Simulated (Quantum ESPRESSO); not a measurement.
# 1T-HfS2, 2 layers, AA stacking: a series in biaxial strain, part 4 of 7

Wanted: a table for 1T-HfS2, 2 layers, AA stacking against biaxial strain, and what can be fitted to it.

Quantum ESPRESSO 7.5; plane-wave DFT, PBE, GBRV ultrasoft pseudopotentials.

So far. Step 3 (Relaxing the ions, -4 %): The relaxation lowers the energy by 19 meV an atom. Step 6 (Band structure, -4 %): Along this path the valence top lies at Γ and the conduction bottom at M.

### 7. Relaxation with pw.x, -3 %

Level of this step: plane-wave DFT, PBE-D3(BJ), GBRV ultrasoft pseudopotentials (Quantum ESPRESSO 7.5).

File m1.relax.in:

```
&control
  prefix = 'm1.relax'
  outdir = './out'
  pseudo_dir = './pseudo'
  nstep = 40
  forc_conv_thr = 0.0003
  calculation = 'relax'
  tstress = .true.
/
&system
  ibrav = 0
  nat = 6
  ntyp = 2
  ecutwfc = 50
  ecutrho = 250
  vdw_corr = 'grimme-d3'
  dftd3_version = 4
  occupations = 'smearing'
  smearing = 'fd'
  degauss = 0.002
/
&electrons
  conv_thr = 1e-09
  mixing_beta = 0.4
  electron_maxstep = 120
  mixing_mode = 'plain'
/
&ions
/
ATOMIC_SPECIES
  S   32.0600  s_pbe_v1.4.uspp.F.UPF
  Hf  178.4900  hf_pbe_v1.uspp.F.UPF
CELL_PARAMETERS angstrom
  3.50802857973000 0.00000000000000 0.00000000000000
  -1.75401429035000 3.03804186725000 0.00000000000000
  0.00000000000000 0.00000000000000 24.62431838100000
ATOMIC_POSITIONS crystal
  S   0.666666666700 0.333333333300 0.322981570700
  Hf  0.000000000000 0.000000000000 0.382025112400
  S   0.333333333300 0.666666666700 0.440948283700
  S   0.666666666700 0.333333333300 0.559051716300
  Hf  0.000000000000 0.000000000000 0.617974887600
  S   0.333333333300 0.666666666700 0.677018429300
K_POINTS automatic
  12 12 1 0 0 0
```

On the command line:

```sh
$ OMP_NUM_THREADS=1 mpirun -n 4 pw.x -nk 4 -in m1.relax.in > m1.relax.out
```

Log:

```text
[banner, memory and clock lines left out]
Program PWSCF v.7.5 starts
[...]
Message from routine setup:
[...]
number of electrons       =        48.00
     number of Kohn-Sham states=           29
     kinetic-energy cutoff     =      50.0000  Ry
     charge density cutoff     =     250.0000  Ry
[...]
number of k points=    19  Fermi-Dirac smearing, width (Ry)=  0.0020
[...]
Dense  grid:   118243 G-vectors     FFT dimensions: (  36,  36, 240)
[...]
negative rho (up, down):  2.389E-01 0.000E+00
     Starting wfcs are   42 randomized atomic wfcs
[...]
negative rho (up, down):  2.310E-01 0.000E+00
[...]
estimated scf accuracy    <       1.99960402 Ry
[...]
negative rho (up, down):  2.297E-01 0.000E+00
[...]
estimated scf accuracy    <       0.38082819 Ry
[...]
negative rho (up, down):  2.310E-01 0.000E+00
[...]
estimated scf accuracy    <       0.04172133 Ry
[...]
negative rho (up, down):  2.334E-01 0.000E+00
[...]
estimated scf accuracy    <       0.01372880 Ry
[...]
negative rho (up, down):  2.334E-01 0.000E+00
[...]
estimated scf accuracy    <       0.00720544 Ry
[...]
negative rho (up, down):  2.335E-01 0.000E+00
[...]
estimated scf accuracy    <       0.00166578 Ry
[...]
negative rho (up, down):  2.341E-01 0.000E+00
[...]
estimated scf accuracy    <       0.00149110 Ry
[...]
negative rho (up, down):  2.341E-01 0.000E+00
[...]
estimated scf accuracy    <       0.00001018 Ry
[...]
negative rho (up, down):  2.341E-01 0.000E+00
[...]
estimated scf accuracy    <       0.00000962 Ry
[...]
negative rho (up, down):  2.341E-01 0.000E+00
[...]
estimated scf accuracy    <       0.00000182 Ry
[...]
negative rho (up, down):  2.341E-01 0.000E+00
[...]
estimated scf accuracy    <       0.00000028 Ry
[...]
negative rho (up, down):  2.341E-01 0.000E+00
[...]
estimated scf accuracy    <       0.00000003 Ry
[...]
negative rho (up, down):  2.341E-01 0.000E+00
[...]
estimated scf accuracy    <          8.7E-09 Ry
[...]
negative rho (up, down):  2.341E-01 0.000E+00
[...]
the Fermi energy is     1.1572 ev
!    total energy              =    -415.12451835 Ry
     estimated scf accuracy    <          7.2E-10 Ry
     smearing contrib. (-TS)   =      -0.00000000 Ry
     internal energy E=F+TS    =    -415.12451835 Ry
[...]
one-electron contribution =   -1942.93521828 Ry
     hartree contribution      =     975.67050189 Ry
     xc contribution           =    -185.60413888 Ry
     ewald contribution        =     737.87181680 Ry
[...]
convergence has been achieved in  14 iterations
     negative rho (up, down):  2.341E-01 0.000E+00
[...]
Total force =     0.052012     Total SCF correction =     0.000085
[...]
negative rho (up, down):  2.341E-01 0.000E+00
[...]
negative rho (up, down):  2.341E-01 0.000E+00
[...]
negative rho (up, down):  2.342E-01 0.000E+00
[...]
estimated scf accuracy    <       0.00027193 Ry
[...]
negative rho (up, down):  2.342E-01 0.000E+00
[...]
estimated scf accuracy    <       0.00008682 Ry
[...]
negative rho (up, down):  2.342E-01 0.000E+00
[...]
estimated scf accuracy    <       0.00000838 Ry
[...]
negative rho (up, down):  2.342E-01 0.000E+00
[...]
estimated scf accuracy    <       0.00000844 Ry
[...]
negative rho (up, down):  2.342E-01 0.000E+00
[...]
estimated scf accuracy    <       0.00000425 Ry
[...]
negative rho (up, down):  2.342E-01 0.000E+00
[...]
estimated scf accuracy    <       0.00000009 Ry
[...]
negative rho (up, down):  2.342E-01 0.000E+00
[...]
estimated scf accuracy    <       0.00000007 Ry
[...]
negative rho (up, down):  2.342E-01 0.000E+00
[...]
estimated scf accuracy    <          5.9E-09 Ry
[...]
negative rho (up, down):  2.342E-01 0.000E+00
[...]
estimated scf accuracy    <          2.3E-09 Ry
[...]
negative rho (up, down):  2.342E-01 0.000E+00
[...]
the Fermi energy is     1.1519 ev
!    total energy              =    -415.12682328 Ry
     estimated scf accuracy    <          9.7E-10 Ry
     smearing contrib. (-TS)   =      -0.00000000 Ry
     internal energy E=F+TS    =    -415.12682328 Ry
[...]
one-electron contribution =   -1938.58847965 Ry
     hartree contribution      =     973.48421881 Ry
     xc contribution           =    -185.56865063 Ry
     ewald contribution        =     735.67343282 Ry
[...]
convergence has been achieved in  10 iterations
     negative rho (up, down):  2.342E-01 0.000E+00
[...]
Total force =     0.036638     Total SCF correction =     0.000126
[...]
negative rho (up, down):  2.342E-01 0.000E+00
[...]
negative rho (up, down):  2.342E-01 0.000E+00
[...]
negative rho (up, down):  2.342E-01 0.000E+00
[...]
estimated scf accuracy    <       0.00033382 Ry
[...]
negative rho (up, down):  2.342E-01 0.000E+00
[...]
estimated scf accuracy    <       0.00011987 Ry
[...]
negative rho (up, down):  2.342E-01 0.000E+00
[...]
estimated scf accuracy    <       0.00001391 Ry
[...]
negative rho (up, down):  2.342E-01 0.000E+00
[...]
estimated scf accuracy    <       0.00000463 Ry
[...]
negative rho (up, down):  2.342E-01 0.000E+00
[...]
estimated scf accuracy    <       0.00000253 Ry
[...]
negative rho (up, down):  2.342E-01 0.000E+00
[...]
estimated scf accuracy    <       0.00000005 Ry
[...]
negative rho (up, down):  2.342E-01 0.000E+00
[...]
estimated scf accuracy    <       0.00000009 Ry
[...]
negative rho (up, down):  2.342E-01 0.000E+00
[...]
estimated scf accuracy    <       0.00000002 Ry
[...]
negative rho (up, down):  2.342E-01 0.000E+00
[...]
estimated scf accuracy    <          1.8E-09 Ry
[...]
negative rho (up, down):  2.342E-01 0.000E+00
[...]
the Fermi energy is     1.1465 ev
!    total energy              =    -415.12844062 Ry
     estimated scf accuracy    <          2.3E-10 Ry
     smearing contrib. (-TS)   =      -0.00000000 Ry
     internal energy E=F+TS    =    -415.12844062 Ry
[...]
one-electron contribution =   -1933.72791512 Ry
     hartree contribution      =     971.04026503 Ry
     xc contribution           =    -185.53001644 Ry
     ewald contribution        =     733.21641704 Ry
[...]
convergence has been achieved in  10 iterations
     negative rho (up, down):  2.342E-01 0.000E+00
[...]
Total force =     0.019992     Total SCF correction =     0.000060
[...]
negative rho (up, down):  2.343E-01 0.000E+00
[...]
Total force =     0.001105     Total SCF correction =     0.000006
[...]
negative rho (up, down):  2.343E-01 0.000E+00
[...]
negative rho (up, down):  2.343E-01 0.000E+00
[...]
negative rho (up, down):  2.343E-01 0.000E+00
[...]
estimated scf accuracy    <       0.00001310 Ry
[...]
negative rho (up, down):  2.343E-01 0.000E+00
[...]
estimated scf accuracy    <       0.00006756 Ry
[...]
negative rho (up, down):  2.343E-01 0.000E+00
[...]
estimated scf accuracy    <       0.00000035 Ry
[...]
negative rho (up, down):  2.343E-01 0.000E+00
[...]
estimated scf accuracy    <       0.00000037 Ry
[...]
negative rho (up, down):  2.343E-01 0.000E+00
[...]
estimated scf accuracy    <       0.00000006 Ry
[...]
negative rho (up, down):  2.343E-01 0.000E+00
[...]
estimated scf accuracy    <          1.2E-09 Ry
[...]
negative rho (up, down):  2.343E-01 0.000E+00
[...]
estimated scf accuracy    <          2.3E-09 Ry
[...]
negative rho (up, down):  2.343E-01 0.000E+00
[...]
estimated scf accuracy    <          8.1E-10 Ry
[...]
negative rho (up, down):  2.343E-01 0.000E+00
[...]
estimated scf accuracy    <          1.1E-10 Ry
[...]
negative rho (up, down):  2.343E-01 0.000E+00
[...]
estimated scf accuracy    <          1.2E-11 Ry
[...]
negative rho (up, down):  2.343E-01 0.000E+00
[...]
estimated scf accuracy    <          2.8E-11 Ry
[...]
negative rho (up, down):  2.343E-01 0.000E+00
[...]
the Fermi energy is     1.1412 ev
!    total energy              =    -415.12913902 Ry
     estimated scf accuracy    <          5.2E-12 Ry
     smearing contrib. (-TS)   =      -0.00000000 Ry
     internal energy E=F+TS    =    -415.12913901 Ry
[...]
one-electron contribution =   -1927.07048947 Ry
     hartree contribution      =     967.69547229 Ry
     xc contribution           =    -185.48277738 Ry
     ewald contribution        =     729.85563094 Ry
[...]
convergence has been achieved in  12 iterations
     negative rho (up, down):  2.343E-01 0.000E+00
[...]
Total force =     0.001120     Total SCF correction =     0.000011
[...]
negative rho (up, down):  2.343E-01 0.000E+00
[...]
negative rho (up, down):  2.343E-01 0.000E+00
[...]
negative rho (up, down):  2.343E-01 0.000E+00
[...]
estimated scf accuracy    <       0.00003697 Ry
[...]
negative rho (up, down):  2.343E-01 0.000E+00
[...]
estimated scf accuracy    <       0.00018388 Ry
[...]
negative rho (up, down):  2.343E-01 0.000E+00
[...]
estimated scf accuracy    <       0.00000088 Ry
[...]
negative rho (up, down):  2.343E-01 0.000E+00
[...]
estimated scf accuracy    <       0.00000247 Ry
[...]
negative rho (up, down):  2.343E-01 0.000E+00
[...]
estimated scf accuracy    <       0.00000060 Ry
[...]
negative rho (up, down):  2.343E-01 0.000E+00
[...]
estimated scf accuracy    <       0.00000022 Ry
[...]
negative rho (up, down):  2.343E-01 0.000E+00
[...]
estimated scf accuracy    <          1.9E-09 Ry
[...]
negative rho (up, down):  2.343E-01 0.000E+00
[...]
estimated scf accuracy    <       0.00000002 Ry
[...]
negative rho (up, down):  2.343E-01 0.000E+00
[...]
estimated scf accuracy    <          4.2E-10 Ry
[...]
negative rho (up, down):  2.343E-01 0.000E+00
[...]
estimated scf accuracy    <          2.4E-10 Ry
[...]
negative rho (up, down):  2.343E-01 0.000E+00
[...]
the Fermi energy is     1.1411 ev
!    total energy              =    -415.12914216 Ry
     estimated scf accuracy    <          2.6E-12 Ry
     smearing contrib. (-TS)   =      -0.00000000 Ry
     internal energy E=F+TS    =    -415.12914216 Ry
[...]
one-electron contribution =   -1926.47852867 Ry
     hartree contribution      =     967.39931507 Ry
     xc contribution           =    -185.48212638 Ry
     ewald contribution        =     729.55915228 Ry
[...]
convergence has been achieved in  11 iterations
     negative rho (up, down):  2.343E-01 0.000E+00
[...]
Total force =     0.001166     Total SCF correction =     0.000006
[...]
negative rho (up, down):  2.343E-01 0.000E+00
[...]
negative rho (up, down):  2.344E-01 0.000E+00
[...]
estimated scf accuracy    <       0.00000003 Ry
[...]
negative rho (up, down):  2.344E-01 0.000E+00
[...]
estimated scf accuracy    <          5.9E-09 Ry
[...]
negative rho (up, down):  2.344E-01 0.000E+00
[...]
estimated scf accuracy    <          3.3E-10 Ry
[...]
negative rho (up, down):  2.344E-01 0.000E+00
[...]
estimated scf accuracy    <          1.1E-09 Ry
[...]
negative rho (up, down):  2.344E-01 0.000E+00
[...]
estimated scf accuracy    <          1.6E-10 Ry
[...]
negative rho (up, down):  2.344E-01 0.000E+00
[...]
estimated scf accuracy    <          7.4E-11 Ry
[...]
negative rho (up, down):  2.344E-01 0.000E+00
[...]
the Fermi energy is     1.1409 ev
!    total energy              =    -415.12915445 Ry
     estimated scf accuracy    <          7.3E-12 Ry
     smearing contrib. (-TS)   =      -0.00000000 Ry
     internal energy E=F+TS    =    -415.12915444 Ry
[...]
one-electron contribution =   -1924.11967175 Ry
     hartree contribution      =     966.21948696 Ry
     xc contribution           =    -185.48043121 Ry
     ewald contribution        =     728.37833225 Ry
[...]
convergence has been achieved in  14 iterations
     negative rho (up, down):  2.344E-01 0.000E+00
[...]
Total force =     0.001361     Total SCF correction =     0.000014
[...]
negative rho (up, down):  2.344E-01 0.000E+00
[...]
negative rho (up, down):  2.343E-01 0.000E+00
[...]
negative rho (up, down):  2.343E-01 0.000E+00
[...]
estimated scf accuracy    <       0.00060027 Ry
[...]
negative rho (up, down):  2.343E-01 0.000E+00
[...]
estimated scf accuracy    <       0.00300789 Ry
[...]
negative rho (up, down):  2.343E-01 0.000E+00
[...]
estimated scf accuracy    <       0.00001379 Ry
[...]
negative rho (up, down):  2.343E-01 0.000E+00
[...]
estimated scf accuracy    <       0.00003729 Ry
[...]
negative rho (up, down):  2.343E-01 0.000E+00
[...]
estimated scf accuracy    <       0.00001248 Ry
[...]
negative rho (up, down):  2.343E-01 0.000E+00
[...]
estimated scf accuracy    <       0.00000677 Ry
[...]
negative rho (up, down):  2.343E-01 0.000E+00
[...]
estimated scf accuracy    <       0.00000049 Ry
[...]
negative rho (up, down):  2.343E-01 0.000E+00
[...]
estimated scf accuracy    <       0.00000022 Ry
[...]
negative rho (up, down):  2.343E-01 0.000E+00
[...]
estimated scf accuracy    <       0.00000022 Ry
[...]
negative rho (up, down):  2.343E-01 0.000E+00
[...]
estimated scf accuracy    <          6.8E-09 Ry
[...]
negative rho (up, down):  2.343E-01 0.000E+00
[...]
estimated scf accuracy    <          2.0E-09 Ry
[...]
negative rho (up, down):  2.343E-01 0.000E+00
[...]
estimated scf accuracy    <          8.0E-10 Ry
[...]
negative rho (up, down):  2.343E-01 0.000E+00
[...]
estimated scf accuracy    <          2.0E-09 Ry
[...]
negative rho (up, down):  2.343E-01 0.000E+00
[...]
estimated scf accuracy    <          1.4E-09 Ry
[...]
negative rho (up, down):  2.343E-01 0.000E+00
[...]
estimated scf accuracy    <          9.1E-10 Ry
[...]
negative rho (up, down):  2.343E-01 0.000E+00
[...]
estimated scf accuracy    <          7.8E-10 Ry
[...]
negative rho (up, down):  2.343E-01 0.000E+00
[...]
estimated scf accuracy    <          4.1E-10 Ry
[...]
negative rho (up, down):  2.343E-01 0.000E+00
[...]
estimated scf accuracy    <          3.8E-10 Ry
[...]
negative rho (up, down):  2.343E-01 0.000E+00
[...]
estimated scf accuracy    <          2.9E-10 Ry
[...]
negative rho (up, down):  2.343E-01 0.000E+00
[...]
```

It took 14 min on 4 MPI ranks of Arm Neoverse V1, shared host; peak memory 1.4 GiB.

Step by step:

| step | energy less that of the first step (eV) | largest force (eV/Å) |
| --- | --- | --- |
| 1 | 0.0000 | 0.6709 |
| 2 | -0.0314 | 0.4731 |
| 3 | -0.0534 | 0.2638 |
| 4 | -0.0628 | 0.0155 |
| 5 | -0.0628 | 0.0119 |
| 6 | -0.0629 | 0.0145 |
| 7 | -0.0629 | 0.0171 |
| 8 | -0.0630 | 0.0197 |
| 9 | -0.0631 | 0.0222 |
| 10 | -0.0632 | 0.0246 |
| 11 | -0.0634 | 0.0257 |
| 12 | -0.0636 | 0.0247 |
| 13 | -0.0638 | 0.0175 |
| 14 | -0.0638 | 0.0116 |
| 15 | -0.0638 | 0.0037 |

The atoms that moved most (Å):

| atom | dx | dy | dz | length |
| --- | --- | --- | --- | --- |
| S6 | 0.000 | 0.000 | 0.080 | 0.080 |
| S1 | 0.000 | 0.000 | -0.080 | 0.080 |
| Hf2 | 0.000 | 0.000 | -0.032 | 0.032 |
| Hf5 | 0.000 | 0.000 | 0.032 | 0.032 |
| S3 | 0.000 | 0.000 | 0.017 | 0.017 |
| S4 | 0.000 | 0.000 | -0.017 | 0.017 |

The relaxed structure:

```cif
data_structure
_symmetry_space_group_name_H-M 'P 1'
_symmetry_Int_Tables_number 1
_cell_length_a 3.5080
_cell_length_b 3.5080
_cell_length_c 24.6243
_cell_angle_alpha 90.000
_cell_angle_beta 90.000
_cell_angle_gamma 120.000
_cell_volume 262.43
loop_
_atom_site_label
_atom_site_type_symbol
_atom_site_fract_x
_atom_site_fract_y
_atom_site_fract_z
_atom_site_occupancy
S1 S 0.66667 0.33333 0.31972 1
Hf2 Hf 0.00000 0.00000 0.38074 1
S3 S 0.33333 0.66667 0.44164 1
S4 S 0.66667 0.33333 0.55836 1
Hf5 Hf 0.00000 0.00000 0.61926 1
S6 S 0.33333 0.66667 0.68028 1
```

The relaxation lowers the energy by 11 meV an atom.

Read from the output:

* free energy: -5648.1206 eV
* Fermi energy: 1.141 eV

### 8. SCF with pw.x, -3 %

Level of this step: plane-wave DFT, PBE, GBRV ultrasoft pseudopotentials (Quantum ESPRESSO 7.5).

File m1.scf.in:

```
&control
  prefix = 'm1.scf'
  outdir = './out'
  pseudo_dir = './pseudo'
  calculation = 'scf'
  tprnfor = .true.
/
&system
  ibrav = 0
  nat = 6
  ntyp = 2
  ecutwfc = 40
  ecutrho = 200
  occupations = 'smearing'
  smearing = 'fd'
  degauss = 0.002
  nbnd = 28
/
&electrons
  conv_thr = 1e-09
  mixing_beta = 0.4
  electron_maxstep = 120
  mixing_mode = 'plain'
/
ATOMIC_SPECIES
  S   32.0600  s_pbe_v1.4.uspp.F.UPF
  Hf  178.4900  hf_pbe_v1.uspp.F.UPF
CELL_PARAMETERS angstrom
  3.50802857973000 0.00000000000000 0.00000000000000
  -1.75401429035000 3.03804186725000 0.00000000000000
  0.00000000000000 0.00000000000000 24.62431838100000
ATOMIC_POSITIONS crystal
  S   0.666666666700 0.333333333300 0.319724979000
  Hf  0.000000000000 0.000000000000 0.380743750400
  S   0.333333333300 0.666666666700 0.441636949900
  S   0.666666666700 0.333333333300 0.558363050100
  Hf  0.000000000000 0.000000000000 0.619256249600
  S   0.333333333300 0.666666666700 0.680275021000
K_POINTS automatic
  12 12 1 0 0 0
```

On the command line:

```sh
$ OMP_NUM_THREADS=1 mpirun -n 4 pw.x -nk 4 -in m1.scf.in > m1.scf.out
```

Log:

```text
[banner, memory and clock lines left out]
Program PWSCF v.7.5 starts
[...]
Message from routine setup:
[...]
number of electrons       =        48.00
     number of Kohn-Sham states=           28
     kinetic-energy cutoff     =      40.0000  Ry
     charge density cutoff     =     200.0000  Ry
[...]
number of k points=    19  Fermi-Dirac smearing, width (Ry)=  0.0020
[...]
Dense  grid:    84431 G-vectors     FFT dimensions: (  30,  30, 216)
[...]
negative rho (up, down):  2.273E-01 0.000E+00
     Starting wfcs are   42 randomized atomic wfcs
[...]
negative rho (up, down):  2.194E-01 0.000E+00
[...]
estimated scf accuracy    <       1.98992567 Ry
[...]
negative rho (up, down):  2.182E-01 0.000E+00
[...]
estimated scf accuracy    <       0.39491105 Ry
[...]
negative rho (up, down):  2.195E-01 0.000E+00
[...]
estimated scf accuracy    <       0.04702214 Ry
[...]
negative rho (up, down):  2.213E-01 0.000E+00
[...]
estimated scf accuracy    <       0.01520530 Ry
[...]
negative rho (up, down):  2.213E-01 0.000E+00
[...]
estimated scf accuracy    <       0.00886905 Ry
[...]
negative rho (up, down):  2.213E-01 0.000E+00
[...]
estimated scf accuracy    <       0.00272633 Ry
[...]
negative rho (up, down):  2.217E-01 0.000E+00
[...]
estimated scf accuracy    <       0.00142680 Ry
[...]
negative rho (up, down):  2.217E-01 0.000E+00
[...]
estimated scf accuracy    <       0.00004206 Ry
[...]
negative rho (up, down):  2.217E-01 0.000E+00
[...]
estimated scf accuracy    <       0.00000534 Ry
[...]
negative rho (up, down):  2.217E-01 0.000E+00
[...]
estimated scf accuracy    <       0.00000061 Ry
[...]
negative rho (up, down):  2.217E-01 0.000E+00
[...]
estimated scf accuracy    <       0.00000010 Ry
[...]
negative rho (up, down):  2.217E-01 0.000E+00
[...]
estimated scf accuracy    <       0.00000001 Ry
[...]
negative rho (up, down):  2.217E-01 0.000E+00
[...]
estimated scf accuracy    <          3.4E-09 Ry
[...]
negative rho (up, down):  2.217E-01 0.000E+00
[...]
estimated scf accuracy    <          1.6E-09 Ry
[...]
negative rho (up, down):  2.217E-01 0.000E+00
[...]
the Fermi energy is     1.1377 ev
!    total energy              =    -415.00160215 Ry
     estimated scf accuracy    <          4.3E-10 Ry
     smearing contrib. (-TS)   =      -0.00000000 Ry
     internal energy E=F+TS    =    -415.00160214 Ry
[...]
one-electron contribution =   -1903.54865054 Ry
     hartree contribution      =     955.92931075 Ry
     xc contribution           =    -185.48313101 Ry
     ewald contribution        =     718.10086866 Ry
     convergence has been achieved in  15 iterations
     negative rho (up, down):  2.217E-01 0.000E+00
[...]
Total force =     0.006368     Total SCF correction =     0.000051
[...]
```

Wall time 51 s (4 MPI ranks); peak memory 0.94 GiB; 3.4 min of CPU time.

Read from the output:

- free energy: -5646.3844 eV
- Fermi energy: 1.138 eV
- valence top, on the run's zero: 0.7707 eV
- conduction bottom, on the run's zero: 1.519 eV
- gap by band count: 0.7488 eV

[end of part 4 of 7]

[Logs are printed without paths, hosts, clocks, repeated set-up lines and the standing remarks that a program may print on its own settings, such as how far it seeks lower states.]

[Hosts, paths, dates, database ids (printed as entryN), source tags and the programs' standing remarks are cut or masked in the printed files.]

[Maps of the electrostatic potential energy from the unnamed code leave out the sawtooth potential of an applied field or a dipole correction, so their vacuum need not be flat; planar profiles and work functions include it.]
